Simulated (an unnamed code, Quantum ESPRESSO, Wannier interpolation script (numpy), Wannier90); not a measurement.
# honeycomb sheet of SbBi: topological class of the filled bands

Aim: the topological invariants of the filled bands of honeycomb sheet of SbBi with spin–orbit coupling.

Main program and level: unnamed code; PBE, plane waves, spinors with spin–orbit coupling.

## Step 1: The structure

The cell holds 2 atoms: 1 Sb and 1 Bi. Cell: a = 4.339 Å, b = 4.339 Å, c = 14.400 Å, α = 90.0°, β = 90.0°, γ = 120.0°. own sheet built from covalent radii, 13 A of vacuum; start for a relaxation. Vacuum lies along c.

 

## Step 2: Coarse relaxation

The built sheet is only a guess, so atoms and in-plane cell are relaxed first, cheaply: no spin–orbit coupling and a coarse mesh. The height of the cell is held.

input.yaml reads:

```yaml
crystal:
  lattice:
    - [4.339435, 0.0, 0.0]
    - [-2.169718, 3.758061, 0.0]
    - [0.0, 0.0, 14.4]
  atoms:
    - { symbol: Sb, position: [0.33333333, 0.66666667, 0.54861111] }
    - { symbol: Bi, position: [0.66666667, 0.33333333, 0.45138889] }
kpoints:
  mp_grid: { grid: [5, 5, 1] }
scf:
  occupations: { method: fermi_dirac, width: 0.05 }
  max_iter: 100
hamiltonian:
  xc: pbe
relax:
  adjacent_minimum: "off"
  f_tol: 0.05
  max_steps: 40
  cell: { fix: [c, alpha, beta] }
```

Run with:

```
> dft run input.yaml --threads 4 --pin off --max-ram 10240MiB --backend cpu --events-out ev --progress --plain --runs-dir out
```

Numbers of over 12 decimals in the logs are rounded to 6 here.

The program printed:

```text
Engine: dft, x86_64-unknown-linux-gnu
Pseudopotentials: kind: paw
Pseudopotential: Sb, paw, valence charge 15, recommended cutoff 420 eV (normal), Sb.paw
Pseudopotential: Bi, paw, valence charge 15, recommended cutoff 420 eV (normal), Bi.paw
Functional definition: PBE
  parameter kappa = 0.804
  parameter beta = 0.066725
  exchange = pbe_x(kappa = kappa, mu = beta*pi^2/3)
[...]
--- Relaxed structure (5 steps of the walk, 5 accepted, 1 SCFs on fresh bases) ---
  F+E_penalty+E_count = -18880.78739463 eV   max|allowed force component| = 1.024e-2 eV/Å   (the final SCF, on the basis selected at the relaxed cell)
  cell:  # Å, volume = 226.4240 Å³
    - [4.261031, 2.8345939226615654e-7, 0]
    - [-2.130516, 3.690161, 0]
    - [0, 0, 14.4]
  atoms:
    - { symbol: Sb, position: [0.333333, 0.666667, 0.557857] }
    - { symbol: Bi, position: [0.666667, 0.333333, 0.442143] }
[key lines of the parts left out:]
SCF converged after 7 iterations
Free energy (F): -18880.787395 eV
Fermi energy:    -0.011535 eV
P = ⅓ Tr σ = 0.0058 GPa (0.058 kbar)
```

Run time: 3 s. Hardware: 4 threads of Intel Xeon Platinum 8488C (Sapphire Rapids), shared host; peak memory 0.54 GiB; 9.9 s of CPU time.

The steps of the relaxation:

| step | energy less that of the first step (eV) | largest force component (eV/Å) | pressure (GPa) | volume (Å³) |
| --- | --- | --- | --- | --- |
| 1 | 0.0000 | 1.8450 | 1.25 | 234.83 |
| 2 | -0.1416 | 1.0732 | -1.05 | 235.00 |
| 3 | -0.2312 | 0.0781 | -0.25 | 232.26 |
| 4 | -0.2363 | 0.0394 | -0.05 | 228.67 |
| 5 | -0.2374 | 0.0102 | 0.01 | 226.42 |
| 6* | -0.2369 | 0.0102 | 0.01 | 226.42 |

Relaxation steps marked * repeat the geometry before them on a plane-wave basis chosen anew for their cell, so energy and pressure can jump there.

Forces are held to the 6 operations that the run works with; a distortion that breaks them can't arise in this run.

| cell as run | before | after | change |
| --- | --- | --- | --- |
| a (Å) | 4.339 | 4.261 | -1.8 % |
| b (Å) | 4.339 | 4.261 | -1.8 % |

The atoms that moved most (Å, along periodic axes as changes of fractional coordinates times the final cell, across vacuum about the mean position):

| atom | dx | dy | dz | length |
| --- | --- | --- | --- | --- |
| Sb1 | 0.000 | 0.000 | 0.133 | 0.133 |
| Bi2 | 0.000 | 0.000 | -0.133 | 0.133 |

Final coordinates:

```cif
data_structure
_symmetry_space_group_name_H-M 'P 1'
_symmetry_Int_Tables_number 1
_cell_length_a 4.2610
_cell_length_b 4.2610
_cell_length_c 14.4000
_cell_angle_alpha 90.000
_cell_angle_beta 90.000
_cell_angle_gamma 120.000
_cell_volume 226.42
loop_
_atom_site_label
_atom_site_type_symbol
_atom_site_fract_x
_atom_site_fract_y
_atom_site_fract_z
_atom_site_occupancy
Sb1 Sb 0.33333 0.66667 0.55786 1
Bi2 Bi 0.66667 0.33333 0.44214 1
```

## Step 3: Relaxation

A finer mesh and a tighter force limit carry the relaxation on; a new start also renews the basis for the changed cell.

input.yaml reads:

```yaml
crystal:
  lattice:
    - [4.2610307175, 2.835e-07, 0.0]
    - [-2.1305156043, 3.690160706, 0.0]
    - [0.0, 0.0, 14.4]
  atoms:
    - { symbol: Sb, position: [0.3333333333, 0.6666666667, 0.5578574311] }
    - { symbol: Bi, position: [0.6666666667, 0.3333333333, 0.4421425689] }
kpoints:
  mp_grid: { grid: [7, 7, 1] }
scf:
  occupations: { method: fermi_dirac, width: 0.05 }
  max_iter: 100
hamiltonian:
  xc: pbe
relax:
  adjacent_minimum: "off"
  f_tol: 0.01
  max_steps: 60
  cell: { fix: [c, alpha, beta] }
```

The program printed:

```text
[...]
Crystal: 2 atoms, lattice volume = 226.424 Å³
Basis set: ecut = 420 eV, 4423 PW (Γ), exchange–correlation on 60×60×200 points (8 copies of the dense FFT grid, shifted against one another)
Bands: 19, of which v1, the nominal top of the filled ones, is band 15 counted from 1 (14 counted from 0)
Symmetry: 6 space group operations
[...]
k-points: 8 of 49 (time reversal used)
[...]
-0.000000      -0.011130      -0.000000
        0.000000      -0.000000      -0.004038
  P = ⅓ Tr σ = -0.0088 GPa (-0.088 kbar)
--- Relaxed structure (4 steps of the walk, 4 accepted, 1 SCFs on fresh bases) ---
[...]
cell:  # Å, volume = 224.7501 Å³
    - [4.245251, 2.82468405982443e-7, 0]
    - [-2.122626, 3.676495, 0]
    - [0, 0, 14.4]
  atoms:
    - { symbol: Sb, position: [0.333333, 0.666667, 0.558188] }
    - { symbol: Bi, position: [0.666667, 0.333333, 0.441812] }
[key lines of the parts left out:]
SCF converged after 6 iterations
Free energy (F): -18880.826825 eV
Fermi energy:    0.051379 eV
```

Run time: 3 s. Hardware: 4 threads; peak memory 0.54 GiB; 10 s of CPU time.

The steps of the relaxation:

| step | energy less that of the first step (eV) | largest force component (eV/Å) | pressure (GPa) | volume (Å³) |
| --- | --- | --- | --- | --- |
| 1 | 0.0000 | 0.0268 | -0.04 | 226.42 |
| 2 | -0.0003 | 0.0788 | -0.07 | 224.83 |
| 3 | -0.0006 | 0.0193 | -0.03 | 225.04 |
| 4 | -0.0007 | 0.0017 | -0.01 | 224.75 |
| 5* | -0.0006 | 0.0017 | -0.01 | 224.75 |

Relaxation steps marked * repeat the geometry before them on a plane-wave basis chosen anew for their cell, so energy and pressure can jump there.

Forces are held to the 6 operations that the run works with; a distortion that breaks them can't arise in this run.

| cell as run | before | after | change |
| --- | --- | --- | --- |
| a (Å) | 4.261 | 4.245 | -0.4 % |
| b (Å) | 4.261 | 4.245 | -0.4 % |

Final coordinates:

```
Sb Bi
1.0
     4.24525    0.00000    0.00000
    -2.12263    3.67649    0.00000
     0.00000    0.00000   14.40000
Sb Bi
1 1
Cartesian
  0.0000 2.4510 8.0379
  2.1226 1.2255 6.3621
```

## Step 4: The state with spin–orbit coupling, the unnamed code

Spin–orbit coupling can change the order of the bands, so the run uses two-component states.

input.yaml reads:

```yaml
crystal:
  lattice:
    - [4.2452508542, 2.825e-07, 0.0]
    - [-2.1226256717, 3.676494944, 0.0]
    - [0.0, 0.0, 14.4]
  atoms:
    - { symbol: Sb, position: [0.3333333333, 0.6666666667, 0.5581881114] }
    - { symbol: Bi, position: [0.6666666667, 0.3333333333, 0.4418118886] }
kpoints:
  mp_grid: { grid: [6, 6, 1] }
  band_path:
    path:
      - [0.0, 0.0, 0.0]
      - [0.5, 0.0, 0.0]
      - [0.3333333333, 0.3333333333, 0.0]
      - [0.0, 0.0, 0.0]
    npoints: 15
scf:
  occupations: { method: fermi_dirac, width: 0.05 }
  n_extra_bands: 8
  max_iter: 120
hamiltonian:
  xc: pbe
magnetization:
  noncollinear: true
  spin_orbit: true
output:
  write_bands: true
  eigenvalues: true
checkpoint:
  write: ck
```

The program printed:

```text
[...]
non-collinear run that drives no moment, with spin-orbit: no starting moment large enough to seed its density (crystal.atoms[].spin), no starting occupations that ask for one, no magnetisation constraint and no magnetic field, so the semilocal B_xc is pinned to zero
Crystal: 2 atoms, lattice volume = 224.750 Å³
Basis set: ecut = 420 eV, 4375 PW (Γ)
[...]
k-point 0: bands = [... 26 lower, -0.4711, -0.4711, 0.0365, 0.0365, 0.4163, 0.4163, 1.8226, 1.8226, ... 4 higher]
  k-point 1: bands = [... 26 lower, -1.4781, -1.1870, -0.6030, -0.5893, 0.8968, 1.0163, 2.0151, 2.6041, ... 4 higher]
  k-point 2: bands = [... 26 lower, -2.2001, -1.8308, -1.1404, -1.1285, 0.5763, 0.8366, 2.1596, 2.6339, ... 4 higher]
  k-point 6: bands = [... 26 lower, -2.8566, -2.2549, -2.2090, -1.9986, 0.8615, 1.2291, 2.4003, 2.9957, ... 4 higher]
[key lines of the parts left out:]
SCF converged after 8 iterations
Magnetization: |M| = 0.0000 μB,  M = (+0.0000, +0.0000, +0.0000) μB
Free energy (F): -18925.051930 eV
Fermi energy:    0.223383 eV
```

Elapsed: 10 s, on 4 threads; peak memory 1 GiB; 39 s of CPU time.

Numbers from this step:

* Fermi energy: 0.2234 eV
* gap, the smaller of mesh and path: 0.38 eV

The run, held to time reversal, converged; its Fermi energy lies at 0.22 eV on this program's zero.

## Step 5: Topological invariants

The run restarts from the converged density, follows the filled states over planes of the zone, and reads parities where the symmetry of the state allows it.

input.yaml, the sections that differ from step 4:

```yaml
kpoints:
  mp_grid: { grid: [6, 6, 1] }
checkpoint:
  read: ck
output:
  topological_invariants: true
# crystal, scf, hamiltonian, magnetization: as in step 4
```

The program printed:

```text
[...]
Crystal: 2 atoms, lattice volume = 224.750 Å³
Basis set: ecut = 420 eV, 4375 PW (Γ)
Bands: 38, of which v1, the nominal top of the filled ones, is band 30 counted from 1 (29 counted from 0)
Symmetry: 6 space group operations + 6 with time reversal
[...]
k-points: 7 of 36 (time reversal used)
[...]
--- Topological invariants of the lowest 30 bands, as many as the electrons (of this functional, at the state reached) ---
  two sampled axes: the sheet's index is ν = 0
  bands 30 and 31 are separated throughout the plane, as estimated from the states at the SCF's k-points
  smallest direct gap kept (no minimum is searched for): 0.3798 eV, known to 2.5e-4 eV, at k = (0.0000, 0.0000, 0.0000) in reciprocal vectors
  plane       ν
  k3 = 0      0
[key lines of the parts left out:]
Converged-ψ floor refinement (derivative, response, wavefunction or occupation consumer): ⟨swp⟩=7.6  Hψ=1815  notcnv=0
SCF converged after 3 iterations
Magnetization: |M| = 0.0000 μB,  M = (+0.0000, +0.0000, +0.0000) μB
Free energy (F): -18925.051930 eV
Fermi energy:    0.223376 eV
```

The job ended after 8.7 s (4 threads; peak memory 1.1 GiB).

Planes of the zone:

| normal | place | result |
| --- | --- | --- |
| b3 | centre | ν = 0 |

The Z₂ index is 0: no edge states are protected by time reversal.

## Step 6: What came out

- direct gap between filled and empty bands: open
- Z₂ index of the sheet: 0

What this shows: The Z₂ index is 0: no edge states are protected by time reversal.

[Logs and program files are shortened in this print: banners, set-up blocks, solver, clock and traceback lines can be left out without a mark of their own.]

[Logs are printed without paths, hosts, clocks, repeated set-up lines and the standing remarks that a program may print on its own settings, such as how far it seeks lower states.]

[Hosts, paths, dates, database ids (printed as entryN), source tags and the programs' standing remarks are cut or masked in the printed files.]

[Where a cell is said to come from a database of computed structures, the database is the Materials Project.]

[Lattice constants of own cells that a recipe calls measured were typed without a cited source.]

[This study's Quantum ESPRESSO runs used version 7.5.]
